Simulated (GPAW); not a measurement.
# A GW chain in GPAW: SnI2 (1T monolayer), part 2 of 2

Wanted: ground state, empty states, screening and self-energy for SnI2 (1T monolayer).

GPAW 26.7.0; LDA and many-body steps on it, plane waves. Known limits of the many-body steps: not at the basis limit; no spin-orbit coupling.

So far. Step 4 (Bands along the symmetry lines): The gap is 1.875 eV, +0.006 eV from the run before at this level. Step 5 (Empty states on the mesh, 9×9×1 mesh, 555 bands): On this mesh the gap is 1.868 eV.

### 6. Screening and self-energy, 9×9×1 mesh, 253 bands, screening to 60 eV

Now the one-shot GW correction: screening in the RPA, then the self-energy of the levels asked for.

This step: G0W0 on LDA, plane waves, PAW.

run.py reads:

```python
import json
import numpy as np
from gpaw.mpi import world
from gpaw.response.g0w0 import G0W0

gw = G0W0('full.gpw',
    filename='gw',
    kpts=[0, 2],
    bands=(12, 16),
    ecut=60,
    nbands=253,
    truncation='2D',
    integrate_gamma='sphere',
    q0_correction=True,
    frequencies={'type': 'nonlinear', 'domega0': 0.15, 'omega2': 15.0},
    eta=0.1,
    nblocksmax=True)
gw.calculate()
res = {mode: {k: v for k, v in r.items() if k != 'sigma_eskwn'}
       for mode, r in gw.all_results.items()}

if world.rank == 0:
    with open('result.json', 'w') as f:
        json.dump(res, f, default=lambda x: x.tolist())
```

The run is started by

```bash
$ mpirun -n 16 gpaw python run.py
```

Numbers of over 12 decimals in the logs are rounded to 6 here.

What it wrote:

```text
Using integrator: PointIntegrator
NonLinearFrequencyDescriptor(from 0.000 to 79.704 eV, 167 points)
Nonperiodic BCs:  [False False  True]
Using integrator: PointIntegrator
NonLinearFrequencyDescriptor(from 0.000 to 79.704 eV, 167 points)
Nonperiodic BCs:  [False False  True]
Applying analytical 2D correction to W:
    Evaluating Gamma point contribution to W on a 15x15x1 grid
  ___  _ _ _
 |   || | | |
 | | || | | |
 |__ ||_____|
 |___|

BZ k-points: Symmetries present (total): 12

  [... matrices ...]
81 k-points: 9 x 9 x 1 Monkhorst-Pack grid
12 k-points in the irreducible part of the Brillouin zone
       k-points in crystal coordinates                weights
   0:     0.00000000    0.00000000    0.00000000          1/81
   1:     0.11111111    0.00000000    0.00000000          6/81
   2:     0.22222222   -0.11111111    0.00000000          6/81
   3:     0.22222222    0.00000000    0.00000000          6/81
   4:     0.33333333   -0.11111111    0.00000000         12/81
   5:     0.33333333    0.00000000    0.00000000          6/81
   6:     0.33333333    0.33333333    0.00000000          2/81
   7:     0.44444444   -0.22222222    0.00000000          6/81
   8:     0.44444444   -0.11111111    0.00000000         12/81
   9:     0.44444444    0.00000000    0.00000000          6/81
          ...
  11:     0.44444444    0.44444444    0.00000000          6/81

Distributing spins, k-points and bands (1 x 2 x 4) over 1 process
Number of blocks: 16

Quasi particle states:
k-points (IBZ indices): [0, 2]
Band range: (12, 16)
  [... matrices ...]
Computational parameters:
Plane wave cut-off: 60 eV
Number of bands: 253
Coulomb cutoff: 2D
Broadening: 0.1 eV

fxc modes: GW
Kernel: RPA
Using full-frequency real axis integration
Summing all q:

Calculating screened Coulomb potential
2D Coulomb truncation
NonLinearFrequencyDescriptor(from 0.000 to 79.704 eV, 167 points)
Removing empty qpoint cache files...

Calculating chi0 body with:
    Ground state adapter containing:
    Number of spins: 1
    Number of kpoints: 81
    Number of irreducible kpoints: 12
    Number of completely occupied states: 14
    Number of partially occupied states: 14
    Occupied states memory: 8.859375 M / cpu

    Linear response parametrization:
    q_c: [0.0, 0.0, 0.0]
    Number of frequency points: 167
    Planewave cutoff: 60.0
    Number of bands: 253
    Number of planewaves: 265
    Broadening (eta): 0.1
    comm.size: 16
    kncomm.size: 1
    blockcomm.size: 16

    Memory estimate of potentially large arrays:
        chi0_wGG: 11.184287 M / cpu
Integrating chi0 body.

Symmetries of q_c:
    Direct symmetries (Uq -> q): 12
    Indirect symmetries (TUq -> q): 0
In total 12 allowed symmetries.

  [... matrices ...]
12 groups of equivalent kpoints. 85.185185% reduction.

Integral kind: spectral function
Integrating chi0 head and wings.

Symmetries of q_c:
    Direct symmetries (Uq -> q): 12
    Indirect symmetries (TUq -> q): 0
In total 12 allowed symmetries.

  [... matrices ...]
12 groups of equivalent kpoints. 85.185185% reduction.

Integral kind: spectral function wings

Calculating chi0 body with:
    Ground state adapter containing:
    Number of spins: 1
    Number of kpoints: 81
    Number of irreducible kpoints: 12
    Number of completely occupied states: 14
    Number of partially occupied states: 14
    Occupied states memory: 8.859375 M / cpu

[... the further q-points ...]

Results:
f:      Occupation numbers
eps:     KS-eigenvalues [eV]
vxc:     KS vxc [eV]
exx:     Exact exchange [eV]
sigma:   Self-energies [eV]
dsigma:  Self-energy derivatives
Z:       Renormalization factors
qp:      QP-energies [eV]

k-point 0 (0): (0.000, 0.000, 0.000)                GW
band       f     eps     vxc     exx   sigma  dsigma       Z      qp
                                                                   GW
  12   1.000  -2.735 -15.016 -17.420   1.770  -0.353   0.739  -3.204
  13   1.000  -2.015 -14.618 -15.853   0.890  -0.323   0.756  -2.276
  14   0.000   0.306 -11.540  -7.501  -2.771  -0.277   0.783   1.298
  15   0.000   1.269 -12.690  -8.461  -2.868  -0.308   0.764   2.310

k-point 1 (2): (0.222, -0.111, 0.000)                GW
band       f     eps     vxc     exx   sigma  dsigma       Z      qp
                                                                   GW
  12   1.000  -2.938 -14.599 -17.083   1.808  -0.365   0.733  -3.433
  13   1.000  -1.563 -15.512 -16.759   0.955  -0.315   0.760  -1.785
  14   0.000   1.101 -12.490  -8.296  -2.836  -0.300   0.769   2.145
  15   0.000   1.274 -12.218  -8.119  -2.772  -0.298   0.770   2.296
```

The job ended after 4.7 min (16 MPI ranks of Arm Neoverse V2, shared host; peak memory 7.3 GiB).

Numbers from this step:

```yaml
g0w0_gap_on_the_points_computed: 3.083 eV
least_direct_g0w0_gap_on_the_computed_points: 3.574 eV
z_at_the_valence_top: 0.7602
z_at_the_conduction_bottom: 0.7828
starting_gap_on_the_mesh: 1.868 eV
k_of_the_valence_top: 0.2222, -0.1111, 0
k_of_the_conduction_bottom: 0, 0, 0
```

The gap on the mesh goes from 1.87 eV to 3.08 eV, a correction of +1.21 eV.

Limits: finite bands, cutoff and mesh; no spin-orbit coupling. v1 is the top filled band, c1 the lowest empty one. The levels before and after the correction (eV, zero at the valence-band top of each column):

```csv
,conduction bottom,valence top
Kohn-Sham,1.87,0.00
G0W0,3.08,0.00
```

```csv
,level,energy (eV)
Kohn-Sham,Γ v2,-1.172
Kohn-Sham,Γ v1,-0.453
Kohn-Sham,Γ c1,1.868
Kohn-Sham,Γ c2,2.832
Kohn-Sham,(0.222 -0.111 0) v2,-1.375
Kohn-Sham,(0.222 -0.111 0) v1,0.000
Kohn-Sham,(0.222 -0.111 0) c1,2.663
Kohn-Sham,(0.222 -0.111 0) c2,2.837
G0W0,Γ v2,-1.419
G0W0,Γ v1,-0.491
G0W0,Γ c1,3.083
G0W0,Γ c2,4.094
G0W0,(0.222 -0.111 0) v2,-1.648
G0W0,(0.222 -0.111 0) v1,0.000
G0W0,(0.222 -0.111 0) c1,3.930
G0W0,(0.222 -0.111 0) c2,4.081
```

### 7. Where the time went

Times are wall times on the hardware named with each run, good to a factor of about two.

```csv
step,time,share,memory (GiB)
relaxation,18 s,4 %,3.0
ground state,5.5 s,1 %,2.4
bands along the symmetry lines,8.1 s,2 %,3.1
empty states on the mesh,2.8 min,35 %,22
screening and self-energy,4.7 min,59 %,7.3
```

### 8. What came out

* LDA gap: 1.87 eV, indirect
* G0W0 gap on the mesh: 3.08 eV
* GW settings: 9×9×1 mesh, 253 bands, screening to 60 eV, full frequency, Hilbert transform
* known limits: not at the basis limit; no spin-orbit coupling

G0W0 moves the gap on the mesh from 1.87 eV to 3.08 eV (+1.21 eV), with Z of 0.76 and 0.78 at the edges. Only 2 of the mesh's irreducible points were corrected, so a valley elsewhere could overtake. The dearest step here is «screening and self-energy». Bands and cutoff are finite, so the gap is not at the basis limit. The miss can reach some tenths of an eV and take either sign; the mesh is an error of its own. These stock PAW sets were not made for GW; the filled d or f shell of I lies in the frozen core, which bears on start and correction. In the G0W0 run levels were corrected at 2 k points alone, so a gap called «on the mesh» is the least over those, and an edge elsewhere would be missed. The many-body steps are scalar-relativistic: spin-orbit coupling is not in them.

[Paths, hosts, dates, memory and timing lines, banners, echoed tables and standing remarks are left out of the program output.]

[Logs are printed without paths, hosts, clocks, repeated set-up lines and the standing remarks that a program may print on its own settings, such as how far it seeks lower states.]

[Runs of the session that timed out or met a known fault of the program may be left out.]

[Hosts, paths, dates, database ids (printed as entryN), source tags and the programs' standing remarks are cut or masked in the printed files.]
